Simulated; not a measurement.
# As2PtS2 (heterobilayer): band gap by G0W0 on PBE, part 2 of 2

Aim: the quasiparticle gap of As2PtS2 (heterobilayer), starting from PBE.

PBE, then G0W0 on it, plane waves, PAW. Known limits of the many-body steps: finite bands, screening cutoff and k mesh; no spin-orbit coupling in G0W0; no spin polarisation.

So far. Step 3 (Bands along the symmetry lines): Over mesh and path the gap is 0.345 eV, from k = (0.033, 0.033, 0.000) to k = (0.300, 0.000, 0.000). The least direct gap found is 0.984 eV, at k = (0.100, 0.100, 0.000). The program's warnings for this run: xc potential rough in thin density.

In doubt: masses and optical values from hybrid runs of this build are listed as unsure (in some of the runs), which bears on the screening that GW takes from such a start.

### 4. The quasiparticle correction

G0W0 replaces the xc potential by a self-energy built once from the orbitals of the start. Levels are corrected in the window of bands that the input names, at points of the mesh.

This step: G0W0 on PBE, plane waves, PAW; PAW set soft_1.

Contents of input.yaml:

```yaml
crystal:
  lattice:
    - [3.6008887354, 0.0, 0.0]
    - [-1.8004443677, 3.1184611211, 0.0]
    - [0.0, 0.0, 35.1]
  atoms:
    - { symbol: Pt, position: [0.0, 0.0, 0.4502861351] }
    - { symbol: S, position: [0.3333333333, 0.6666666667, 0.4844125448] }
    - { symbol: S, position: [0.6666666667, 0.3333333333, 0.4152999303] }
    - { symbol: As, position: [0.0, 0.0, 0.5847000697] }
    - { symbol: As, position: [0.6666666667, 0.3333333333, 0.545929321] }
  periodic: [true, true, false]
kpoints:
  mp_grid: { grid: [6, 6, 1] }
hamiltonian:
  xc: pbe
  pseudopotentials: { kind: paw, paw: { folder: soft_1 } }
scf:
  occupations: { method: fixed }
  convergence: { dr2_threshold: 1.0e-10 }
gw:
  n_empty_bands: 581
  ecut_chi: 75.0
  qp_bands: [v2, c2]
  qp_kpoints: band_edges
  screening: { model: contour_deformation }
```

Run with:

```sh
$ dft run input.yaml --threads 4 --pin off --max-ram 17510MiB --backend cpu --events-out ev --progress --plain --runs-dir out
```

Numbers of over 12 decimals in the logs are rounded to 6 here.

Output:

```text
[...]
Crystal: 5 atoms, lattice volume = 394.146 Å³
Basis set: ecut = 420 eV, 7593 PW (Γ)
Bands: 36, of which v1, the nominal top of the filled ones, is band 30 counted from 1 (29 counted from 0)
Symmetry: 6 space group operations
[...]
k-points: 7 of 36 (time reversal used)
[...]
SCF iter   1: F=—  HF=-24043.414126 eV  |F-HF|=—  |Δ(HF+E_count)|=         —  Δρ=3.89e-2  dr2=7.88e0  ethr=3.10e-3  ⟨swp⟩=7.4  Hψ=1199  notcnv=0  defer=25
[...]
SCF iter  19: F=-24042.094437 eV  HF=-24042.094437 eV  |F-HF|=2.18e-11  |Δ(HF+E_count)|=  1.09e-11  Δρ=6.82e-8  dr2=3.64e-11  ethr=1.00e-12  ⟨swp⟩=22.7  Hψ=1558  notcnv=0
SCF 1 converged in 19 iterations: F = -24042.094437 eV  dr2 = 3.64e-11
[...]
G₀W₀ screening: q 1/7
[... further progress lines ...]
SCF converged after 19 iterations
Free energy (F): -24042.094437 eV
[...]
Internal energy: -24042.094437 eV  (E = F + TS)
E sigma→0 (E₀):  -24042.094437 eV
Fermi energy:    -4.910444 eV
[...]
--- Band table (eV; the first three rows and the last of 7) ---
  k-point 0: bands = [... 26 lower, -6.6892, -5.7728, -5.7728, -4.9104, -3.2979, -3.2979, -3.2019, -2.0446, ... 2 higher]
  k-point 1: bands = [... 26 lower, -6.7559, -6.3607, -6.2812, -5.2413, -3.8459, -3.5474, -2.9491, -1.4593 (-1.4593°), ... 2 higher]
  k-point 2: bands = [... 26 lower, -7.5228, -6.9795, -6.9365, -5.9174, -4.3599, -3.5963, -2.9439, -1.6359, ... 2 higher]
  k-point 6: bands = [... 26 lower, -7.9130, -7.3056, -7.0874, -6.7993, -4.3356, -3.8073, -2.5449, -1.1838, ... 2 higher]
  ° read free of the cell's end (the report's vacuum.weakly_bound_levels)
--- G₀W₀: contour deformation, 8 samples at zero and on the imaginary axis and 2 off it, 36 q-points, 581 empty bands' worth ---
  eigenvalues of the whole cell's RPA ε∞ on this k-mesh (on a slab, of 1 + 4πα/V) = 1.2243, 5.9355, 5.9355; static W/v taken at q = 0 is 0.360572
  bands read: the sum over 611 bands ends inside a degenerate multiplet in 1 slot, whose members it reads at an even weight; the widest, k=0: bands 611 to 612 (counted from 1) at 1/2 each
  gw.qp_kpoints: band_edges: 6 of 7 stored k-points solved, in 1 pass; an edge of the gap read off the rows below is read off those points alone
    valence top: of the k-points left out ik 3 came nearest to being solved in a further pass, in band 30 (counted from 1, as in the quasiparticle table): it holds the edge there only if its correction is more favourable than any solved in that band by at least 1.496 eV; those differ by 0.136 eV
    conduction bottom: of the k-points left out ik 3 came nearest to being solved in a further pass, in band 31 (counted from 1, as in the quasiparticle table): it holds the edge there only if its correction is more favourable than any solved in that band by at least 0.524 eV; those differ by 0.089 eV
    ik  band        ε_KS         Σx   Σc(E_QP)       V_xc       Z   E_QP_lin       E_QP  E_QP is
     0    29     -5.7728   -16.4495     1.0847   -15.0475  0.7266    -6.0934    -6.0901  root
     0    30     -4.9104   -14.4322     0.2057   -14.0362  0.7282    -5.1017    -5.1007  root
     0    31     -3.2979   -16.2901    -2.9293   -19.6936  0.6881    -2.8147    -2.8236  root
     0    32     -3.2979   -16.2901    -2.9293   -19.6936  0.6881    -2.8147    -2.8236  root
     1    29     -6.2812   -17.6914     1.5440   -15.8799  0.7140    -6.5508    -6.5488  root
     1    30     -5.2413   -17.2704     0.6459   -16.4999  0.7206    -5.3663    -5.3658  root
     1    31     -3.8459   -15.3361    -2.7358   -18.4571  0.7116    -3.4545    -3.4608  root
     1    32     -3.5474   -16.3816    -2.9653   -19.8363  0.6944    -3.0447    -3.0580  root
     2    29     -6.9365   -22.9412     3.1022   -19.6221  0.6778    -7.1558    -7.1534  root
     2    30     -5.9174   -16.1695     1.2101   -14.6990  0.7112    -6.1801    -6.1778  root
     2    31     -4.3599   -15.4362    -2.9365   -18.7986  0.7185    -3.9263    -3.9340  root
     2    32     -3.5963   -16.3028    -3.1147   -19.9126  0.6907    -3.0879    -3.1013  root
     4    29     -6.5110   -19.2669     2.1560   -16.8852  0.6904    -6.7389    -6.7367  root
     4    30     -5.6862   -17.9322     1.2018   -16.5520  0.7137    -5.8659    -5.8647  root
     4    31     -4.3202   -16.1524    -2.8707   -19.4818  0.7144    -3.8516    -3.8614  root
     4    32     -3.6900   -15.4640    -3.0223   -18.9198  0.7016    -3.2471    -3.2566  root
     5    29     -7.0875   -21.3546     2.8391   -18.2779  0.6752    -7.3266    -7.3251  root
     5    30     -6.2802   -19.4559     1.9683   -17.2667  0.7042    -6.5029    -6.5011  root
     5    31     -4.0804   -15.5411    -3.0597   -19.0457  0.7099    -3.6253    -3.6356  root
     5    32     -3.8115   -16.5261    -3.2233   -20.2349  0.6941    -3.3139    -3.3259  root
     6    29     -7.0874   -25.3198     3.5592   -21.5669  0.6927    -7.2801    -7.2811  root
     6    30     -6.7993   -23.8240     3.2433   -20.3775  0.6815    -7.0049    -7.0026  root
     6    31     -4.3356   -16.2256    -3.0280   -19.7267  0.7118    -3.8522    -3.8626  root
     6    32     -3.8073   -15.9404    -3.3166   -19.7327  0.7010    -3.3171    -3.3317  root
```

It took 12 min on 4 threads of Arm Neoverse V1, shared host; peak memory 7.2 GiB.

Numbers from this step:

* bands summed: 611
* plane waves in the screening matrix: 631
* q-points in the mesh: 36
* G0W0 gap over the corrected points: 1.167 eV
* k of the valence top: 0, 0, 0
* k of the conduction bottom: 0, 0.3333, 0
* starting gap on the mesh: 0.5506 eV
* Z at the valence top: 0.7282
* Z at the conduction bottom: 0.7185
* least direct G0W0 gap over the corrected points: 1.905 eV

Over 6 of 7 irreducible mesh points the G0W0 gap is 1.167 eV, from k = Γ to k = (0.000, 0.333, 0.000). The PBE gap of this run on the mesh is 0.551 eV. The two states that bound the G0W0 gap lie that far apart at the start, so the correction of the gap is 1.167 − 0.551 = +0.616 eV. The program's warnings for this run: metallic iterate.

Labels follow the order of the start: v1 is the top filled band, c1 the lowest empty one; levels that stay degenerate share a row, the window can cut a multiplet, doubted levels are not marked in this list, bands outside the window were not corrected, and the list may be a part of the corrected levels. Levels before and after the correction, in eV, zero at the valence-band top of each column:

```tsv
	conduction bottom	valence top
Kohn-Sham	0.55	0.00
G0W0	1.17	0.00
```

```tsv
	level	occupation	energy (eV)
Kohn-Sham	Γ v2	2	-0.862
Kohn-Sham	Γ v1	2	0.000
Kohn-Sham	Γ c1-c2	0	1.613
Kohn-Sham	(0 0.333 0) v2	2	-2.026
Kohn-Sham	(0 0.333 0) v1	2	-1.007
Kohn-Sham	(0 0.333 0) c1	0	0.551
Kohn-Sham	(0 0.333 0) c2	0	1.314
G0W0	Γ v2	2	-0.989
G0W0	Γ v1	2	0.000
G0W0	Γ c1-c2	0	2.277
G0W0	(0 0.333 0) v2	2	-2.053
G0W0	(0 0.333 0) v1	2	-1.077
G0W0	(0 0.333 0) c1	0	1.167
G0W0	(0 0.333 0) c2	0	1.999
```

The parts of the quasiparticle energy for the two states that bound the G0W0 gap, in eV on the run's own scale (QP = start + Σx + Σc − Vxc, with Σc at the quasiparticle energy):

```tsv
edge	k	band	start	Σx	Σc	Vxc	Z	QP
valence top	Γ	30	−4.910	−14.432	0.206	−14.036	0.728	−5.101
conduction bottom	(0.000, 0.333, 0.000)	31	−4.360	−15.436	−2.937	−18.799	0.719	−3.934
```

### 5. Spin-orbit coupling

This run has two-component orbitals with spin-orbit coupling.

This step: DFT, PBE with spin-orbit coupling, plane waves, PAW; PAW set soft_1.

Contents of input.yaml:

```yaml
crystal:
  lattice:
    - [3.6008887354, 0.0, 0.0]
    - [-1.8004443677, 3.1184611211, 0.0]
    - [0.0, 0.0, 35.1]
  atoms:
    - { symbol: Pt, position: [0.0, 0.0, 0.4502861351] }
    - { symbol: S, position: [0.3333333333, 0.6666666667, 0.4844125448] }
    - { symbol: S, position: [0.6666666667, 0.3333333333, 0.4152999303] }
    - { symbol: As, position: [0.0, 0.0, 0.5847000697] }
    - { symbol: As, position: [0.6666666667, 0.3333333333, 0.545929321] }
  periodic: [true, true, false]
kpoints:
  mp_grid: { grid: [6, 6, 1] }
  band_path:
    path:
      - [0.0, 0.0, 0.0]
      - [0.5, 0.0, 0.0]
      - [0.3333333333, 0.3333333333, 0.0]
      - [0.0333333333, 0.0333333333, 0.0]
      - [0.3, 0.0, 0.0]
      - [0.1, 0.1, 0.0]
    npoints: 1
hamiltonian:
  xc: pbe
  pseudopotentials: { kind: paw_fr, paw: { folder: soft_1 } }
scf:
  occupations: { method: fermi_dirac, width: 0.02 }
  n_extra_bands: 10
magnetization:
  noncollinear: true
  spin_orbit: true
output:
  eigenvalues: true
  forces: true
  stress: true
```

Output:

```text
[...]
non-collinear run that drives no moment, with spin-orbit: no starting moment large enough to seed its density (crystal.atoms[].spin), no starting occupations that ask for one, no magnetisation constraint and no magnetic field, so the semilocal B_xc is pinned to zero
Crystal: 5 atoms, lattice volume = 394.146 Å³
Basis set: ecut = 420 eV, 7593 PW (Γ), exchange–correlation on 50×50×480 points (8 copies of the dense FFT grid, shifted against one another)
Bands: 70, of which v1, the nominal top of the filled ones, is band 60 counted from 1 (59 counted from 0)
Symmetry: 6 space group operations + 6 with time reversal
[...]
k-points: 7 of 36 (time reversal used)
Projection manifold: j_resolved (fully-relativistic pseudo-atomic orbitals)
[...]
SCF iter   1: F=—  HF=-24078.521003 eV  |F-HF|=—  |Δ(HF+E_count)|=         —  Δρ=4.04e-2  dr2=8.86e0  dr2_m=0.00e0 (ungated)  ethr=3.10e-3  |M|=0.00e0 ∫|m|=0.00e0 μB  |m|>n=0.0e0 m-floor=0.0e0 τ_xc=0.0e0  β_m=0.30  ⟨swp⟩=17.1  Hψ=3443  notcnv=0
[...]
spin=Noncollinear: Resta preconditioning applied to the charge; magnetization (m_x, m_y, m_z) channels mix plain (no charge-response kernel on spin).
SCF iter   2: F=—  HF=-24077.179821 eV  |F-HF|=—  |Δ(HF+E_count)|=    1.34e0  Δρ=1.36e-2  dr2=2.53e0  dr2_m=0.00e0 (ungated)  ethr=3.10e-3  |M|=0.00e0 ∫|m|=0.00e0 μB  |m|>n=0.0e0 m-floor=0.0e0 τ_xc=0.0e0  β_m=0.64  ⟨swp⟩=4.1  Hψ=1164  notcnv=0  defer=34
[...]
SCF converged after 10 iterations
Magnetization: |M| = 0.0000 μB,  M = (+0.0000, +0.0000, +0.0000) μB
Absolute magnetization: 0.0000 μB (∫|m|)
  site 0: m = (+0.0000, +0.0000, +0.0000) μB, |m| = 0.0000 μB  (R = 0.99 Å)
  site 1: m = (+0.0000, +0.0000, +0.0000) μB, |m| = 0.0000 μB  (R = 0.99 Å)
  site 2: m = (+0.0000, +0.0000, +0.0000) μB, |m| = 0.0000 μB  (R = 1.00 Å)
  site 3: m = (+0.0000, +0.0000, +0.0000) μB, |m| = 0.0000 μB  (R = 1.02 Å)
  site 4: m = (+0.0000, +0.0000, +0.0000) μB, |m| = 0.0000 μB  (R = 1.02 Å)
Free energy (F): -24077.041913 eV
[...]
Internal energy: -24077.041913 eV  (E = F + TS)
E sigma→0 (E₀):  -24077.041913 eV
Entropy (-TS):   -0.000000 eV (-0.000 meV/atom)
Fermi energy:    -4.648533 eV
[...]
--- Forces (eV/Å), atoms counted from 1 ---
  atom   1  Pt     0.00000000     0.00000000    -0.12158561
  atom   2  S     -0.00000000     0.00000000    -0.00932118
  atom   3  S      0.00000000    -0.00000000    -0.12163871
  atom   4  As    -0.00000000     0.00000000     0.13680848
  atom   5  As     0.00000000     0.00000000     0.11568598
  max |Σ_I F_I| component: 5.10e-5 eV/Å
--- 2D stress c σ (N/m, compression-positive) ---
        2.513868       0.000000       0.000000
       -0.000000       2.513868       0.000000
        0.000000       0.000000       0.000000
  P = ½ c Tr σ = 2.5139 N/m
--- Band table (eV; the first three rows and the last of 7) ---
  k-point 0: bands = [... 56 lower, -5.6459, -5.6459, -4.8964, -4.8964, -3.4043, -3.4043, -3.2481, -3.2481, ... 6 higher]
  k-point 1: bands = [... 56 lower, -6.2670, -6.2573, -5.2950, -5.1734, -3.9031, -3.8174, -3.5315, -3.5169, ... 6 higher]
  k-point 2: bands = [... 56 lower, -6.8405, -6.7613, -5.9182, -5.9013, -4.3573, -4.3251, -3.5942, -3.5935, ... 6 higher]
  k-point 6: bands = [... 56 lower, -7.1974, -6.9141, -6.8966, -6.7169, -4.3837, -4.2398, -3.8413, -3.7416, ... 6 higher]
```

Elapsed: 34 s, on 4 threads; peak memory 2.2 GiB.

This step gave:

- gap: 0.3117 eV
- valence top at: k = (0.033, 0.033, 0.000)
- conduction bottom at: k = (0.300, 0.000, 0.000)
- least direct gap: 0.8377 eV
- cell height: 35.10 Å
- thickness between outer atoms: 5.946 Å
- ionisation potential (top face): 4.440 eV
- electron affinity (top face): 4.129 eV

Over mesh and listed points the gap is 0.312 eV, from k = (0.033, 0.033, 0.000) to k = (0.300, 0.000, 0.000). The least direct gap found is 0.838 eV, at k = (0.100, 0.100, 0.000). PBE+SOC against PBE: 0.312 − 0.345 = −0.033 eV, with the same mesh, set of files (read in its fully relativistic form for the spin-orbit run) and cutoff, and both edges at the same k points. The spin-orbit run sees mesh and listed points alone, so its gap is an upper bound: the coupling can move an edge off these points, the more so as this crystal has no centre of inversion, and the change over the zone, its sign included where it is small, is not known.

### 6. Side by side

Each gap is the least one over the points named; times are wall times on shared hosts, not benchmarks. A G0W0 time includes the run's own self-consistent start. Runs with listed points see these and the mesh alone, so an edge that moves elsewhere is missed. Rows marked * are further runs, not shown as steps, whose inputs differ from the G0W0 step on the same start in the columns given; solver thresholds can differ too.

```tsv
level	mesh	files, cutoff	bands summed, screening	points	gap (eV)	valence top	conduction bottom	least direct gap (eV)	time
PBE	6×6×1	soft_1 PAW, 420 eV	-	mesh and path	0.345	(0.033, 0.033, 0.000)	(0.300, 0.000, 0.000)	0.984	8.9 s
PBE+SOC	6×6×1	soft_1 PAW, 420 eV	-	mesh and listed points	0.312	(0.033, 0.033, 0.000)	(0.300, 0.000, 0.000)	0.838	34 s
G0W0@PBE*	6×6×1	soft_1 PAW, 420 eV	264, 41 eV	6 of 7 irreducible mesh points	1.127	Γ	(0.000, 0.333, 0.000)	1.886	1.9 min
G0W0@PBE	6×6×1	soft_1 PAW, 420 eV	611, 75 eV	6 of 7 irreducible mesh points	1.167	Γ	(0.000, 0.333, 0.000)	1.905	12 min
```

### 7. Results

| Property | Result |
| --- | --- |
| PBE gap over mesh and path | 0.345 eV, from k = (0.033, 0.033, 0.000) to k = (0.300, 0.000, 0.000) |
| G0W0@PBE gap over 6 of 7 irreducible mesh points | 1.167 eV, from k = Γ to k = (0.000, 0.333, 0.000) |
| PBE+SOC gap over mesh and listed points | 0.312 eV |
| GW settings | 6×6×1 mesh, 581 empty bands, screening to 75 eV, PAW set soft_1 files |
| known limits | finite bands, screening cutoff and k mesh; no spin-orbit coupling in G0W0; no spin polarisation |

In words: Over 6 of 7 irreducible mesh points the G0W0 gap is 1.167 eV, from k = Γ to k = (0.000, 0.333, 0.000). The PBE gap of this run on the mesh is 0.551 eV. The two states that bound the G0W0 gap lie that far apart at the start, so the correction of the gap is 1.167 − 0.551 = +0.616 eV. The valence state moves by −5.101 − (−4.910) = −0.191 eV and the conduction state by −3.934 − (−4.360) = +0.426 eV, on the run's own scale; with 264 bands the edge states move by +0.092 and +0.668 eV, so the split between the edges depends on the bands and cutoff. Over mesh and path, PBE puts the valence top at k = (0.033, 0.033, 0.000) and conduction bottom at k = (0.300, 0.000, 0.000), where no G0W0 correction was computed. The G0W0 gap over the whole zone is therefore not known from this run; at its settings it can only be equal to or under the 1.167 eV found, and no correction is carried over from another point. For the start itself the gap is 0.345 eV over mesh and path and 0.551 eV on the mesh of the G0W0 run. From 264 bands and 41 eV to 611 bands and 75 eV the gap moves by 1.167 − 1.127 = +0.040 eV; bands and screening cutoff rise together, so their parts are not told apart. Two runs can't test a law of convergence, so the limit is not known. G0W0 on other starts in this series, not shown as steps and not all at these settings: 1.374 eV on HSE06 (6×6×1, soft_1 PAW, 300 bands, 45 eV). PBE+SOC against PBE: 0.312 − 0.345 = −0.033 eV, with the same mesh, set of files (read in its fully relativistic form for the spin-orbit run) and cutoff, and both edges at the same k points. The spin-orbit run sees mesh and listed points alone, so its gap is an upper bound: the coupling can move an edge off these points, the more so as this crystal has no centre of inversion, and the change over the zone, its sign included where it is small, is not known. What spin-orbit coupling does to the G0W0 levels was not computed, so no sum with the G0W0 gap is formed. For the G0W0 step: the program's warnings for this run: metallic iterate. For the further run with 264 bands on the 6×6×1 mesh, the program warns: metallic iterate. The G0W0 runs are scalar-relativistic. The runs have no spin polarisation, and the cell holds Pt; whether a magnetic state lies lower is not shown here. Where d states form a band edge, one-shot GW is known to depend on its start; the orbital character of the edges was not analysed here. No pair of G0W0 runs that differ in the mesh alone is shown (6×6×1 is a supercell whose nearest images lie 22 Å apart), so the error from the mesh is not known here. G0W0 is shown with one set of atomic data (soft_1 PAW), so the error from the files is not known here.

[Paths, hosts, dates, memory and timing lines, banners, echoed tables and standing remarks are left out of the program output.]

[Logs are printed without paths, hosts, clocks, repeated set-up lines and the standing remarks that a program may print on its own settings, such as how far it seeks lower states.]

[Runs of the session that timed out or met a known fault of the program may be left out.]

[Cells called generated may have been cut or substituted from an entry of the Crystallography Open Database or the Materials Project.]

[Hosts, paths, dates, database ids (printed as entryN), source tags and the programs' standing remarks are cut or masked in the printed files.]
